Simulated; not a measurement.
# Interface layers in Pt/BeO/Re, part 4 of 7

The clean Pt/BeO/Re junction against two with a changed interface. The lower electrode is Pt fcc(111), the upper one Re hcp(0001); the barrier is BeO zinc blende(111) (whole bilayers). In the first transport cell, after relaxation, the nearest pair of electrode and barrier is Pt–O at 2.20 Å, along the normal, at the lower face and Re–Be at 2.92 Å, at a slant, at the upper one. Added layers are forced onto the same net, whatever their own spacing. All share a net of side 2.754 Å, which strains the lower electrode by -1.9 %, the upper one by -0.6 % and the barrier by +2.0 %, against typed lattice constants near PBE's. The first steps treat the bulk electrodes alone.

PBE DFT, plane waves, PAW files (the session's first sound run).

So far, transmission at the Fermi level (a spin, zone mean): step 5 (T(E) of the junction, inserted clean, atomic planes in the barrier 8) 6.3e-5; step 6 (conductance, inserted clean, atomic planes in the barrier 8) 1.1e-4.

## Step 7: Relaxation, 17 atoms, inserted 1 monolayer of W at the left face

This step: PBE DFT, plane waves, PAW files.

System of this step: Pt/1 monolayer of W/BeO/Re. The cell holds 17 atoms: 4 Pt, 1 W, 4 O, 4 Be and 4 Re. Cell: a = 2.754 Å, b = 2.754 Å, c = 43.649 Å, α = 90.0°, β = 90.0°, γ = 120.0°. Vacuum lies along c.

The new interface needs a relaxation of its own, since bond lengths at the faces set the dipole and the overlap. A short slab in vacuum serves: only the barrier and the layers next to it are taken over, and later cells can add or drop layers in the barrier's middle. The dipole correction removes the field that unlike faces would set up across the vacuum.

Contents of input.yaml:

```yaml
crystal:
  lattice:
    - [2.754, 0.0, 0.0]
    - [-1.377, 2.385033962, 0.0]
    - [0.0, 0.0, 43.6486251377]
  atoms:
    - { symbol: Pt, position: [0.0, 0.0, 0.1832818325] }
    - { symbol: Pt, position: [0.33333333, 0.66666667, 0.2364907217] }
    - { symbol: Pt, position: [0.66666667, 0.33333333, 0.2896996108] }
    - { symbol: Pt, position: [0.0, 0.0, 0.3429085] }
    - { symbol: W, position: [0.33333333, 0.66666667, 0.4020005852] }
    - { symbol: O, position: [0.33333333, 0.66666667, 0.4553814189] }
    - { symbol: Be, position: [0.66666667, 0.33333333, 0.4678404055] }
    - { symbol: O, position: [0.66666667, 0.33333333, 0.5052173652] }
    - { symbol: Be, position: [0.0, 0.0, 0.5176763518] }
    - { symbol: O, position: [0.0, 0.0, 0.5550533115] }
    - { symbol: Be, position: [0.33333333, 0.66666667, 0.5675122981] }
    - { symbol: O, position: [0.33333333, 0.66666667, 0.6048892579] }
    - { symbol: Be, position: [0.66666667, 0.33333333, 0.6173482444] }
    - { symbol: Re, position: [0.0, 0.0, 0.6621389317] }
    - { symbol: Re, position: [0.66666667, 0.33333333, 0.7136653436] }
    - { symbol: Re, position: [0.0, 0.0, 0.7651917556] }
    - { symbol: Re, position: [0.66666667, 0.33333333, 0.8167181675] }
kpoints:
  mp_grid: { grid: [12, 12, 1] }
scf:
  occupations: { method: fermi_dirac, width: 0.1 }
  max_iter: 150
hamiltonian:
  xc: pbe
efield:
  axis: 3
  dipole_correction: true
relax:
  f_tol: 0.04
  max_steps: 60
output:
  forces: true
```

The run is started by

```console
$ dft run input.yaml --threads 4 --pin off --max-ram 10240MiB --backend cpu --events-out ev --progress --plain --runs-dir out
```

Numbers of over 12 decimals in the logs are rounded to 6 here.

Output:

```text
[...]
Crystal: 17 atoms, lattice volume = 286.701 Å³
Basis set: ecut = 420 eV, 5623 PW (Γ), exchange–correlation on 40×40×600 points (8 copies of the dense FFT grid, shifted against one another)
Bands: 107, of which v1, the nominal top of the filled ones, is band 89 counted from 1 (88 counted from 0)
Symmetry: 6 space group operations
[...]
k-points: 19 of 144 (time reversal used)
[...]
SCF iter   1: F=—  HF=-106597.746247 eV  |F-HF|=—  |Δ(HF+E_count)|=         —  Δρ=2.46e-2  dr2=2.55e2  ethr=1.77e-3  p=-0.022 e·Å  D=-1.42e-2 V/Å  ΔV_dip=0.62 eV  dr2_dipole=3.49e2  V_vac-E_F(+/−)=5.67/5.05 eV  ⟨swp⟩=7.1  Hψ=8625  notcnv=0  defer=36
[...]
SCF iter   8: F=-106597.089132 eV  HF=-106597.089161 eV  |F-HF|=2.82e-5  |Δ(HF+E_count)|=   1.02e-7  Δρ=4.84e-5  dr2=2.96e-5  ethr=2.25e-8  p=0.023 e·Å  D=1.47e-2 V/Å  ΔV_dip=-0.64 eV  dr2_dipole=1.24e-6  V_vac-E_F(+/−)=5.10/5.74 eV  ⟨swp⟩=4.3  Hψ=6611  notcnv=0
[...]
SCF 1 converged in 8 iterations: F = -106597.089132 eV  dr2 = 2.96e-5
[...]
relax step   1: F+E_penalty+E_count = -106597.08913247 eV  Δ(F+E_penalty+E_count) = +0.000e0 eV  max|allowed force component| = 3.490e0 eV/Å  Δτ_max = 0.0000 Å  (8 SCF iters, dr2 threshold 4.00e-5 eV, accepted)
[...]
SCF iter   1: F=—  HF=-106598.145104 eV  |F-HF|=—  |Δ(HF+E_count)|=         —  Δρ=1.49e-2  dr2=8.79e0  ethr=3.10e-3  p=0.023 e·Å  D=1.47e-2 V/Å  ΔV_dip=-0.64 eV  dr2_dipole=8.82e0  V_vac-E_F(+/−)=5.14/5.79 eV  ⟨swp⟩=4.9  Hψ=5379  notcnv=0  defer=41
[...]
SCF iter   6: F=-106597.902573 eV  HF=-106597.902593 eV  |F-HF|=1.91e-5  |Δ(HF+E_count)|=   1.65e-6  Δρ=9.90e-5  dr2=3.51e-5  ethr=5.62e-8  p=0.027 e·Å  D=1.71e-2 V/Å  ΔV_dip=-0.75 eV  dr2_dipole=6.06e-6  V_vac-E_F(+/−)=5.01/5.75 eV  ⟨swp⟩=3.9  Hψ=8403  notcnv=0
SCF 2 converged in 6 iterations: F = -106597.902573 eV  dr2 = 3.51e-5
relax step   2: F+E_penalty+E_count = -106597.90257347 eV  Δ(F+E_penalty+E_count) = -8.134e-1 eV  max|allowed force component| = 1.637e0 eV/Å  Δτ_max = 0.1949 Å  (6 SCF iters, dr2 threshold 1.00e-4 eV, accepted)
[...]
SCF iter   6: F=-106598.275507 eV  HF=-106598.275526 eV  |F-HF|=1.96e-5  |Δ(HF+E_count)|=   1.92e-6  Δρ=7.38e-5  dr2=3.59e-5  ethr=5.62e-8  p=0.029 e·Å  D=1.83e-2 V/Å  ΔV_dip=-0.80 eV  dr2_dipole=2.80e-7  V_vac-E_F(+/−)=4.98/5.78 eV  ⟨swp⟩=3.1  Hψ=7876  notcnv=0
[...]
SCF 3 converged in 6 iterations: F = -106598.275507 eV  dr2 = 3.59e-5
relax step   3: F+E_penalty+E_count = -106598.27550675 eV  Δ(F+E_penalty+E_count) = -3.729e-1 eV  max|allowed force component| = 9.050e-1 eV/Å  Δτ_max = 0.1948 Å  (6 SCF iters, dr2 threshold 1.00e-4 eV, accepted)
[...]
relax step   4: F+E_penalty+E_count = -106598.35067139 eV  Δ(F+E_penalty+E_count) = -7.516e-2 eV  max|allowed force component| = 7.454e-1 eV/Å  Δτ_max = 0.2000 Å  (6 SCF iters, dr2 threshold 1.00e-4 eV, accepted)
[...]
relax step   5: F+E_penalty+E_count = -106598.38879904 eV  Δ(F+E_penalty+E_count) = -3.813e-2 eV  max|allowed force component| = 6.398e-1 eV/Å  Δτ_max = 0.1167 Å  (6 SCF iters, dr2 threshold 1.00e-4 eV, accepted)
[...]
relax step   6: F+E_penalty+E_count = -106598.41651770 eV  Δ(F+E_penalty+E_count) = -2.772e-2 eV  max|allowed force component| = 4.925e-2 eV/Å  Δτ_max = 0.0457 Å  (5 SCF iters, dr2 threshold 1.00e-4 eV, accepted)
[...]
relax step   7: F+E_penalty+E_count = -106598.41656614 eV  Δ(F+E_penalty+E_count) = -4.844e-5 eV  max|allowed force component| = 4.963e-2 eV/Å  Δτ_max = 0.0000 Å  (6 SCF iters, accepted)
SCF iter   1: F=—  HF=-106598.417281 eV  |F-HF|=—  |Δ(HF+E_count)|=         —  Δρ=3.12e-4  dr2=2.60e-3  ethr=1.39e-5  p=0.029 e·Å  D=1.81e-2 V/Å  ΔV_dip=-0.79 eV  dr2_dipole=5.48e-4  V_vac-E_F(+/−)=4.98/5.77 eV  ⟨swp⟩=2.0  Hψ=3437  notcnv=0  defer=54
[...]
SCF iter   6: F=-106598.416835 eV  HF=-106598.416835 eV  |F-HF|=4.41e-9  |Δ(HF+E_count)|=   1.13e-7  Δρ=2.94e-6  dr2=3.00e-8  ethr=5.62e-11  p=0.029 e·Å  D=1.82e-2 V/Å  ΔV_dip=-0.79 eV  dr2_dipole=1.79e-9  V_vac-E_F(+/−)=4.97/5.77 eV  ⟨swp⟩=5.1  Hψ=7292  notcnv=0
[...]
SCF 8 converged in 6 iterations: F = -106598.416835 eV  dr2 = 3.00e-8
relax step   8: F+E_penalty+E_count = -106598.41683492 eV  Δ(F+E_penalty+E_count) = -2.688e-4 eV  max|allowed force component| = 2.585e-2 eV/Å  Δτ_max = 0.0033 Å  (6 SCF iters, accepted)
SCF converged after 6 iterations
Free energy (F): -106598.416835 eV
[...]
Internal energy: -106598.143231 eV  (E = F + TS)
E sigma→0 (E₀):  -106598.280033 eV
Entropy (-TS):   -0.273604 eV (-16.094 meV/atom)
Fermi energy:    11.126179 eV
Dipole field:    D = 0.018161 V/Å  (p = 0.028774 e·Å, saw-weighted, corrected)
Work function:   Φ+ = 4.9757 eV   Φ− = 5.7685 eV
[...]
--- Forces (eV/Å), atoms counted from 1 ---
  atom   1  Pt     0.00000000    -0.00000000    -0.00007087
  atom   2  Pt     0.00000000    -0.00000000    -0.00007025
  atom   3  Pt    -0.00000000     0.00000000    -0.00039380
  atom   4  Pt    -0.00000000     0.00000000    -0.00359158
  atom   5  W     -0.00000000     0.00000000     0.00568987
  atom   6  O      0.00000000    -0.00000000    -0.00454279
  atom   7  Be     0.00000000    -0.00000000    -0.00274292
  atom   8  O      0.00000000    -0.00000000     0.00203976
  atom   9  Be     0.00000000    -0.00000000    -0.00362785
  atom  10  O      0.00000000    -0.00000000     0.01048707
  atom  11  Be     0.00000000    -0.00000000    -0.01438850
  atom  12  O      0.00000000    -0.00000000     0.02584493
  atom  13  Be     0.00000000    -0.00000000    -0.01590462
  atom  14  Re    -0.00000000     0.00000000    -0.00234272
  atom  15  Re     0.00000000    -0.00000000     0.00305053
  atom  16  Re    -0.00000000     0.00000000    -0.00331591
  atom  17  Re     0.00000000    -0.00000000     0.00386966
  max |Σ_I F_I| component: 1.00e-5 eV/Å
--- Relaxed structure (8 steps of the walk, 8 accepted, 0 SCFs on fresh bases) ---
  F+E_penalty+E_count = -106598.41683492 eV   max|allowed force component| = 2.585e-2 eV/Å
  atoms:
[...]
- { symbol: Pt, position: [0.333333, 0.666667, 0.241004] }
    - { symbol: Pt, position: [0.666667, 0.333333, 0.295333] }
    - { symbol: Pt, position: [2.0110873687631084e-17, -6.530723672745081e-18, 0.350997] }
    - { symbol: W, position: [0.333333, 0.666667, 0.401078] }
    - { symbol: O, position: [0.333333, 0.666667, 0.450137] }
    - { symbol: Be, position: [0.666667, 0.333333, 0.461433] }
    - { symbol: O, position: [0.666667, 0.333333, 0.499785] }
    - { symbol: Be, position: [1.2030444542070811e-17, -6.530723672745052e-18, 0.511989] }
    - { symbol: O, position: [1.2482926742965477e-17, -6.530723672745063e-18, 0.550137] }
    - { symbol: Be, position: [0.333333, 0.666667, 0.562319] }
    - { symbol: O, position: [0.333333, 0.666667, 0.600579] }
    - { symbol: Be, position: [0.666667, 0.333333, 0.613536] }
    - { symbol: Re, position: [1.9296616148500617e-17, -6.530723672745081e-18, 0.668840] }
    - { symbol: Re, position: [0.666667, 0.333333, 0.717498] }
    - { symbol: Re, position: [1.9116523388123853e-17, -6.530723672745088e-18, 0.771585] }
    - { symbol: Re, position: [0.666667, 0.333333, 0.819900] }
```

Run time: 1.8 min. Hardware: 4 threads of Arm Neoverse V1, shared host; peak memory 1.2 GiB; 6.9 min of CPU time.

The steps of the relaxation:

| step | energy less that of the first step (eV) | largest force component (eV/Å) |
| --- | --- | --- |
| 1 | 0.0000 | 3.4903 |
| 2 | -0.8134 | 1.6366 |
| 3 | -1.1864 | 0.9050 |
| 4 | -1.2615 | 0.7454 |
| 5 | -1.2997 | 0.6398 |
| 6 | -1.3274 | 0.0492 |
| 7 | -1.3274 | 0.0496 |
| 8 | -1.3277 | 0.0258 |

Forces are held to the 6 operations that the run works with; a distortion that breaks them can't arise in this run.

The atoms that moved most (Å):

| atom | dx | dy | dz | length |
| --- | --- | --- | --- | --- |
| Pt4 | 0.000 | 0.000 | 0.353 | 0.353 |
| Re14 | 0.000 | 0.000 | 0.292 | 0.292 |
| Be7 | 0.000 | 0.000 | -0.280 | 0.280 |
| Re16 | 0.000 | 0.000 | 0.279 | 0.279 |
| Be9 | 0.000 | 0.000 | -0.248 | 0.248 |
| Pt3 | 0.000 | 0.000 | 0.246 | 0.246 |
| O8 | 0.000 | 0.000 | -0.237 | 0.237 |
| O6 | 0.000 | 0.000 | -0.229 | 0.229 |

This step gave:

```
free energy  : -106598.4168 eV
Fermi energy : 11.13 eV
```

The largest force component on a free atom ends at 0.026 eV/Å. At one or more of this run's solves the program warned of density in the dipole ramp over its bound, where dipole, forces and levels can be off.

(Part 4 of 7 ends here.)

[Logs are printed without paths, hosts, clocks, repeated set-up lines and the standing remarks that a program may print on its own settings, such as how far it seeks lower states.]

[Hosts, paths, dates, database ids (printed as entryN), source tags and the programs' standing remarks are cut or masked in the printed files.]
